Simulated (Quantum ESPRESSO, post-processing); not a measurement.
# 1T-NiSe2, 1 layer: cutoff convergence, part 3 of 3

Which setting serves for 1T-NiSe2, 1 layer? The runs below step through one kind of setting.

Quantum ESPRESSO 7.5; plane-wave DFT, PBE, GBRV ultrasoft pseudopotentials.

So far. Step 6 (SCF with pw.x: ecutwfc 28 Ry, ecutrho 140 Ry): Counted from each run's own zero (the valence top), the vacuum level differs from the first run's by +88 meV. Step 7 (Self-consistent run: ecutwfc 22 Ry, ecutrho 110 Ry): Counted from each run's own zero (the valence top), the vacuum level differs from the first run's by +376 meV.

### 8. Self-consistent run: ecutwfc 18 Ry, ecutrho 90 Ry

c6.in reads:

```
&control
  prefix = 'c6'
  outdir = './out'
  pseudo_dir = './pseudo'
  calculation = 'scf'
  tprnfor = .true.
/
&system
  ibrav = 0
  nat = 3
  ntyp = 2
  ecutwfc = 18
  ecutrho = 90
  occupations = 'smearing'
  smearing = 'fd'
  degauss = 0.004
  assume_isolated = 'esm'
  esm_bc = 'bc1'
/
&electrons
  conv_thr = 1e-07
  mixing_beta = 0.4
  electron_maxstep = 120
  mixing_mode = 'local-TF'
/
ATOMIC_SPECIES
  Se  78.9710  se_pbe_v1.uspp.F.UPF
  Ni  58.6934  ni_pbe_v1.4.uspp.F.UPF
CELL_PARAMETERS angstrom
  3.55000000000000 0.00000000000000 0.00000000000000
  -1.77500000000000 3.07439018343476 0.00000000000000
  0.00000000000000 0.00000000000000 19.24148403221318
ATOMIC_POSITIONS crystal
  Se  0.666666666667 0.333333333333 -0.058246131859
  Ni  0.000000000000 0.000000000000 0.000000000000
  Se  0.333333333333 0.666666666667 0.058246131859
K_POINTS automatic
  12 12 1 0 0 0
```

The run is started by

```sh
> OMP_NUM_THREADS=1 mpirun -n 4 pw.x -nk 4 -in c6.in > c6.out
```

The log of the run:

```text
[banner, memory and clock lines left out]
Program PWSCF v.7.5 starts
[...]
Message from routine setup:
[...]
number of electrons       =        30.00
     number of Kohn-Sham states=           19
     kinetic-energy cutoff     =      18.0000  Ry
     charge density cutoff     =      90.0000  Ry
[...]
number of k points=    19  Fermi-Dirac smearing, width (Ry)=  0.0040
[...]
Dense  grid:    20431 G-vectors     FFT dimensions: (  24,  24, 120)
[...]
negative rho (up, down):  3.548E-01 0.000E+00
     Starting wfcs are   21 randomized atomic wfcs
[...]
negative rho (up, down):  3.148E-01 0.000E+00
[...]
estimated scf accuracy    <      59.73762304 Ry
[...]
negative rho (up, down):  3.260E-01 0.000E+00
[...]
estimated scf accuracy    <       7.42576329 Ry
[...]
negative rho (up, down):  3.263E-01 0.000E+00
[...]
estimated scf accuracy    <       1.62338499 Ry
[...]
negative rho (up, down):  3.175E-01 0.000E+00
[...]
estimated scf accuracy    <       0.64003777 Ry
[...]
negative rho (up, down):  2.865E-01 0.000E+00
[...]
estimated scf accuracy    <      53.82003577 Ry
[...]
negative rho (up, down):  3.012E-01 0.000E+00
[...]
estimated scf accuracy    <      13.81083312 Ry
[...]
negative rho (up, down):  3.091E-01 0.000E+00
[...]
estimated scf accuracy    <      18.77109809 Ry
[...]
negative rho (up, down):  3.235E-01 0.000E+00
[...]
estimated scf accuracy    <       0.08739167 Ry
[...]
negative rho (up, down):  3.230E-01 0.000E+00
[...]
estimated scf accuracy    <       0.13815106 Ry
[...]
negative rho (up, down):  3.289E-01 0.000E+00
[...]
estimated scf accuracy    <       0.37249365 Ry
[...]
negative rho (up, down):  3.370E-01 0.000E+00
[...]
estimated scf accuracy    <       0.06075223 Ry
[...]
negative rho (up, down):  3.368E-01 0.000E+00
[...]
estimated scf accuracy    <       0.23146772 Ry
[...]
negative rho (up, down):  3.393E-01 0.000E+00
[...]
estimated scf accuracy    <       0.00059457 Ry
[...]
negative rho (up, down):  3.425E-01 0.000E+00
[...]
estimated scf accuracy    <       0.00708062 Ry
[...]
negative rho (up, down):  3.432E-01 0.000E+00
[...]
estimated scf accuracy    <       0.00527791 Ry
[...]
negative rho (up, down):  3.445E-01 0.000E+00
[...]
estimated scf accuracy    <       0.01167348 Ry
[...]
negative rho (up, down):  3.436E-01 0.000E+00
[...]
estimated scf accuracy    <       0.01720532 Ry
[...]
negative rho (up, down):  3.402E-01 0.000E+00
[...]
estimated scf accuracy    <       0.07127721 Ry
[...]
negative rho (up, down):  3.415E-01 0.000E+00
[...]
estimated scf accuracy    <       0.10652477 Ry
[...]
negative rho (up, down):  3.420E-01 0.000E+00
[...]
estimated scf accuracy    <       0.04536143 Ry
[...]
negative rho (up, down):  3.416E-01 0.000E+00
[...]
estimated scf accuracy    <       0.07515801 Ry
[...]
negative rho (up, down):  3.404E-01 0.000E+00
[...]
estimated scf accuracy    <       0.03092209 Ry
[...]
negative rho (up, down):  3.406E-01 0.000E+00
[...]
estimated scf accuracy    <       0.00089408 Ry
[...]
negative rho (up, down):  3.410E-01 0.000E+00
[...]
estimated scf accuracy    <       0.00338771 Ry
[...]
negative rho (up, down):  3.372E-01 0.000E+00
[...]
estimated scf accuracy    <       0.00403484 Ry
[...]
negative rho (up, down):  3.359E-01 0.000E+00
[...]
estimated scf accuracy    <       0.00776075 Ry
[...]
negative rho (up, down):  3.297E-01 0.000E+00
[...]
estimated scf accuracy    <       0.00038334 Ry
[...]
negative rho (up, down):  3.312E-01 0.000E+00
[...]
estimated scf accuracy    <       0.00056687 Ry
[...]
negative rho (up, down):  3.322E-01 0.000E+00
[...]
estimated scf accuracy    <       0.00025638 Ry
[...]
negative rho (up, down):  3.319E-01 0.000E+00
[...]
estimated scf accuracy    <       0.00034861 Ry
[...]
negative rho (up, down):  3.321E-01 0.000E+00
[...]
estimated scf accuracy    <       0.00002184 Ry
[...]
negative rho (up, down):  3.324E-01 0.000E+00
[...]
estimated scf accuracy    <       0.00001333 Ry
[...]
negative rho (up, down):  3.325E-01 0.000E+00
[...]
estimated scf accuracy    <       0.00000259 Ry
[...]
negative rho (up, down):  3.324E-01 0.000E+00
[...]
estimated scf accuracy    <       0.00000594 Ry
[...]
negative rho (up, down):  3.324E-01 0.000E+00
[...]
estimated scf accuracy    <       0.00000176 Ry
[...]
negative rho (up, down):  3.324E-01 0.000E+00
[...]
estimated scf accuracy    <       0.00000041 Ry
[...]
negative rho (up, down):  3.324E-01 0.000E+00
[...]
the Fermi energy is    -5.8581 ev
!    total energy              =    -423.98627102 Ry
     estimated scf accuracy    <       0.00000002 Ry
     smearing contrib. (-TS)   =      -0.00090183 Ry
     internal energy E=F+TS    =    -423.98536919 Ry
[...]
one-electron contribution =     277.61317561 Ry
     hartree contribution      =    -145.88273176 Ry
     xc contribution           =     -93.49745949 Ry
     ewald contribution        =    -462.21835355 Ry
     convergence has been achieved in  37 iterations
     negative rho (up, down):  3.324E-01 0.000E+00
[...]
Total force =     0.008619     Total SCF correction =     0.000194
[...]
```

It took 17 s on 4 MPI ranks of Arm Neoverse V1, shared host; peak memory 0.28 GiB.

Read from the output:

| Item | Value |
| --- | --- |
| free energy | -5768.6271 eV |
| energy at zero smearing | -5768.6210 eV |
| Fermi energy | -5.858 eV |
| valence top, on the run's zero | -5.915 eV |
| conduction bottom, on the run's zero | -5.826 eV |
| gap by band count | 0.08876 eV |
| slope of the potential below | -0.005788 eV/Å |
| vacuum line at the lower end of the cell, over the valence top | 5.914 eV |
| slope of the potential above | 0.005413 eV/Å |
| vacuum line at the upper end of the cell, over the valence top | 5.914 eV |

The program's own clock; routines nest. Time by routine:

```tsv
routine	wall time (s)	calls
PWSCF	16.04	1
electrons	15.42	1
c_bands	9.63	37
cegterg	8.15	185
h_psi	5.29	1337
vloc_psi	4.08	1337
fftw	3.92	26507
mix_rho	2.08	37
sum_band	1.9	37
ffts	1.1	3057
v_of_rho	0.99	38
newd	0.81	38
calbec	0.75	1542
h_psi:calbec	0.58	1337
```

Counted from each run's own zero (the valence top), the vacuum level differs from the first run's by +864 meV.

### 9. Self-consistent run: ecutwfc 40 Ry, ecutrho 160 Ry

c7.in, as its differences from the input of step 8:

```diff
@@ -1,3 +1,3 @@
 &control
-  prefix = 'c6'
+  prefix = 'c7'
   outdir = './out'
@@ -11,4 +11,4 @@
   ntyp = 2
-  ecutwfc = 18
-  ecutrho = 90
+  ecutwfc = 40
+  ecutrho = 160
   occupations = 'smearing'
```

The run is started by

```sh
> OMP_NUM_THREADS=1 mpirun -n 4 pw.x -nk 4 -in c7.in > c7.out
```

The log of the run:

```text
[banner, memory and clock lines left out]
Program PWSCF v.7.5 starts
[...]
Message from routine setup:
[...]
number of electrons       =        30.00
     number of Kohn-Sham states=           19
     kinetic-energy cutoff     =      40.0000  Ry
     charge density cutoff     =     160.0000  Ry
[...]
number of k points=    19  Fermi-Dirac smearing, width (Ry)=  0.0040
[...]
Dense  grid:    48501 G-vectors     FFT dimensions: (  27,  27, 150)
[...]
negative rho (up, down):  6.856E-03 0.000E+00
     Starting wfcs are   21 randomized atomic wfcs
[...]
negative rho (up, down):  2.311E-02 0.000E+00
[...]
estimated scf accuracy    <      40.44000154 Ry
[...]
negative rho (up, down):  1.955E-02 0.000E+00
[...]
estimated scf accuracy    <       0.28031638 Ry
[...]
negative rho (up, down):  1.659E-02 0.000E+00
[...]
estimated scf accuracy    <       0.08341497 Ry
[...]
negative rho (up, down):  1.407E-02 0.000E+00
[...]
estimated scf accuracy    <       0.02765062 Ry
[...]
negative rho (up, down):  1.219E-02 0.000E+00
[...]
estimated scf accuracy    <       0.00135991 Ry
[...]
negative rho (up, down):  1.159E-02 0.000E+00
[...]
estimated scf accuracy    <       0.00043399 Ry
[...]
negative rho (up, down):  1.048E-02 0.000E+00
[...]
estimated scf accuracy    <       0.00024368 Ry
[...]
negative rho (up, down):  1.025E-02 0.000E+00
[...]
estimated scf accuracy    <       0.00004066 Ry
[...]
negative rho (up, down):  1.035E-02 0.000E+00
[...]
estimated scf accuracy    <       0.00002655 Ry
[...]
negative rho (up, down):  1.039E-02 0.000E+00
[...]
estimated scf accuracy    <       0.00000358 Ry
[...]
negative rho (up, down):  1.043E-02 0.000E+00
[...]
estimated scf accuracy    <       0.00000419 Ry
[...]
negative rho (up, down):  1.045E-02 0.000E+00
[...]
estimated scf accuracy    <       0.00000018 Ry
[...]
negative rho (up, down):  1.044E-02 0.000E+00
[...]
estimated scf accuracy    <       0.00000168 Ry
[...]
negative rho (up, down):  1.042E-02 0.000E+00
[...]
estimated scf accuracy    <       0.00000094 Ry
[...]
negative rho (up, down):  1.047E-02 0.000E+00
[...]
the Fermi energy is    -4.8809 ev
!    total energy              =    -430.52403390 Ry
     estimated scf accuracy    <       0.00000002 Ry
     smearing contrib. (-TS)   =      -0.00018631 Ry
     internal energy E=F+TS    =    -430.52384759 Ry
[...]
one-electron contribution =     259.30816040 Ry
     hartree contribution      =    -132.61250110 Ry
     xc contribution           =     -95.00115347 Ry
     ewald contribution        =    -462.21835343 Ry
     convergence has been achieved in  15 iterations
     negative rho (up, down):  1.047E-02 0.000E+00
[...]
Total force =     0.073864     Total SCF correction =     0.000111
[...]
```

Wall time 36 s (4 MPI ranks); peak memory 0.46 GiB.

Read from the output:

| Quantity | Value |
| --- | --- |
| free energy | -5857.5779 eV |
| energy at zero smearing | -5857.5766 eV |
| Fermi energy | -4.881 eV |
| valence top, on the run's zero | -5.074 eV |
| conduction bottom, on the run's zero | -4.716 eV |
| gap by band count | 0.3584 eV |
| vacuum line at the lower end of the cell, over the valence top | 5.074 eV |
| vacuum line at the upper end of the cell, over the valence top | 5.074 eV |

The program's own clock; routines nest. Time by routine:

```tsv
routine	wall time (s)	calls
PWSCF	35.92	1
electrons	34.74	1
c_bands	25.64	15
cegterg	22.99	75
h_psi	17.75	913
fftw	15.87	14877
vloc_psi	15.42	913
mix_rho	4.71	15
ffts	3.02	1737
sum_band	2.96	15
calbec	1.36	1008
add_vuspsi	1.17	913
s_psi	1.12	913
h_psi:calbec	1.1	913
```

Counted from each run's own zero (the valence top), the vacuum level differs from the first run's by +25 meV.

### 10. Self-consistent run: ecutwfc 40 Ry, ecutrho 320 Ry

c8.in, as its differences from the input of step 9:

```diff
@@ -1,3 +1,3 @@
 &control
-  prefix = 'c7'
+  prefix = 'c8'
   outdir = './out'
@@ -12,3 +12,3 @@
   ecutwfc = 40
-  ecutrho = 160
+  ecutrho = 320
   occupations = 'smearing'
```

The run is started by

```sh
> OMP_NUM_THREADS=1 mpirun -n 4 pw.x -nk 4 -in c8.in > c8.out
```

The log of the run:

```text
[banner, memory and clock lines left out]
Program PWSCF v.7.5 starts
[...]
Message from routine setup:
[...]
number of electrons       =        30.00
     number of Kohn-Sham states=           19
     kinetic-energy cutoff     =      40.0000  Ry
     charge density cutoff     =     320.0000  Ry
[...]
number of k points=    19  Fermi-Dirac smearing, width (Ry)=  0.0040
[...]
Dense  grid:   137001 G-vectors     FFT dimensions: (  40,  40, 216)
[...]
negative rho (up, down):  1.591E-04 0.000E+00
     Starting wfcs are   21 randomized atomic wfcs
[...]
negative rho (up, down):  2.192E-02 0.000E+00
[...]
estimated scf accuracy    <      40.48950764 Ry
[...]
negative rho (up, down):  1.782E-02 0.000E+00
[...]
estimated scf accuracy    <       0.28210041 Ry
[...]
negative rho (up, down):  1.234E-02 0.000E+00
[...]
estimated scf accuracy    <       0.09121909 Ry
[...]
negative rho (up, down):  6.498E-03 0.000E+00
[...]
estimated scf accuracy    <       0.02849672 Ry
[...]
negative rho (up, down):  3.645E-03 0.000E+00
[...]
estimated scf accuracy    <       0.00558456 Ry
[...]
negative rho (up, down):  2.483E-03 0.000E+00
[...]
estimated scf accuracy    <       0.00209052 Ry
[...]
negative rho (up, down):  1.005E-03 0.000E+00
[...]
estimated scf accuracy    <       0.00039560 Ry
[...]
negative rho (up, down):  6.847E-04 0.000E+00
[...]
estimated scf accuracy    <       0.00006054 Ry
[...]
negative rho (up, down):  5.441E-04 0.000E+00
[...]
estimated scf accuracy    <       0.00014314 Ry
[...]
negative rho (up, down):  4.409E-04 0.000E+00
[...]
estimated scf accuracy    <       0.00001022 Ry
[...]
negative rho (up, down):  5.319E-04 0.000E+00
[...]
estimated scf accuracy    <       0.00001736 Ry
[...]
negative rho (up, down):  6.521E-04 0.000E+00
[...]
estimated scf accuracy    <       0.00003052 Ry
[...]
negative rho (up, down):  6.357E-04 0.000E+00
[...]
estimated scf accuracy    <       0.00006508 Ry
[...]
negative rho (up, down):  7.630E-04 0.000E+00
[...]
estimated scf accuracy    <       0.00001270 Ry
[...]
negative rho (up, down):  8.134E-04 0.000E+00
[...]
estimated scf accuracy    <       0.00000167 Ry
[...]
negative rho (up, down):  8.317E-04 0.000E+00
[...]
estimated scf accuracy    <       0.00000012 Ry
[...]
negative rho (up, down):  8.549E-04 0.000E+00
[...]
estimated scf accuracy    <       0.00000014 Ry
[...]
negative rho (up, down):  8.602E-04 0.000E+00
[...]
the Fermi energy is    -4.8576 ev
!    total energy              =    -430.52332744 Ry
     estimated scf accuracy    <       0.00000008 Ry
     smearing contrib. (-TS)   =      -0.00018817 Ry
     internal energy E=F+TS    =    -430.52313928 Ry
[...]
one-electron contribution =     259.25023559 Ry
     hartree contribution      =    -132.55368354 Ry
     xc contribution           =     -95.00133790 Ry
     ewald contribution        =    -462.21835342 Ry
     convergence has been achieved in  18 iterations
     negative rho (up, down):  8.602E-04 0.000E+00
[...]
Total force =     0.073280     Total SCF correction =     0.000255
[...]
```

It took 50 s on 4 MPI ranks; peak memory 0.83 GiB.

Numbers from this step:

| Quantity | Value |
| --- | --- |
| free energy | -5857.5683 eV |
| energy at zero smearing | -5857.5670 eV |
| Fermi energy | -4.858 eV |
| valence top, on the run's zero | -5.051 eV |
| conduction bottom, on the run's zero | -4.693 eV |
| gap by band count | 0.3583 eV |
| vacuum line at the lower end of the cell, over the valence top | 5.051 eV |
| vacuum line at the upper end of the cell, over the valence top | 5.051 eV |

The program's own clock; routines nest. Time by routine:

```tsv
routine	wall time (s)	calls
PWSCF	49.19	1
electrons	47.13	1
c_bands	26.52	18
cegterg	23.84	90
h_psi	18.56	912
fftw	16.85	15748
vloc_psi	16.15	912
sum_band	7.16	18
mix_rho	5.96	18
newd	4.7	19
ffts	3.69	2128
v_of_rho	2.98	19
fft	1.5	256
calbec	1.44	1022
```

Counted from each run's own zero (the valence top), the vacuum level differs from the first run's by +1 meV.

### 11. The series side by side

All levels:

```tsv
level	vacuum level over the valence top (eV)	its change from the first (meV)	energy from the first (meV an atom)	SCF iterations	wall time (s)	peak memory (GiB)	CPU time (s)
ecutwfc 60 Ry, ecutrho 300 Ry	5.05	0	0	24	98.33	0.88	392.9
ecutwfc 50 Ry, ecutrho 250 Ry	5.047	-2.521	2.425	26	75.02	0.7	299.7
ecutwfc 40 Ry, ecutrho 200 Ry	5.05	0.8193	13.84	17	43.8	0.55	174.8
ecutwfc 34 Ry, ecutrho 170 Ry	5.059	9.844	175.5	18	28.21	0.46	112.5
ecutwfc 28 Ry, ecutrho 140 Ry	5.137	87.59	1397	22	25.61	0.39	102.1
ecutwfc 22 Ry, ecutrho 110 Ry	5.425	375.8	8924	20	17.69	0.32	70.45
ecutwfc 18 Ry, ecutrho 90 Ry	5.914	864.1	29662	37	16.59	0.28	66.07
ecutwfc 40 Ry, ecutrho 160 Ry	5.074	24.87	10.36	15	36.47	0.46	145.6
ecutwfc 40 Ry, ecutrho 320 Ry	5.051	1.281	13.57	18	49.73	0.83	198.6
```

### 12. Outcome

```
vacuum level over the valence top, ecutwfc 60 Ry, ecutrho 300 Ry                                                   : 5.050 eV
cheapest step of the main series that, with all steps before it, keeps the vacuum level within 20 meV of the first : ecutwfc 34 Ry, ecutrho 170 Ry: +10 meV, 1.9 min of CPU time against 6.5 min
setting with the largest shift of the level                                                                        : ecutwfc 18 Ry, ecutrho 90 Ry: +864 meV
```

In words: The cheapest step of the main series that, with all steps before it, keeps the vacuum level within 20 meV of the first is ecutwfc 34 Ry, ecutrho 170 Ry: +10 meV, 1.9 min of CPU time against 6.5 min. Over the series the energy moves by up to 29662 meV an atom and the vacuum level by up to 864 meV. At the customary cutoff (third row) the total energy is still 14 meV an atom off while the level is within 1 meV. The times come from a shared host and are rough. Peak memory is sampled during the run and can miss the peak. The geometry is as built, not relaxed.

[Logs are printed without paths, hosts, clocks, repeated set-up lines and the standing remarks that a program may print on its own settings, such as how far it seeks lower states.]

[Hosts, paths, dates, database ids (printed as entryN), source tags and the programs' standing remarks are cut or masked in the printed files.]

[Maps of the electrostatic potential energy from the unnamed code leave out the sawtooth potential of an applied field or a dipole correction, so their vacuum need not be flat; planar profiles and work functions include it.]
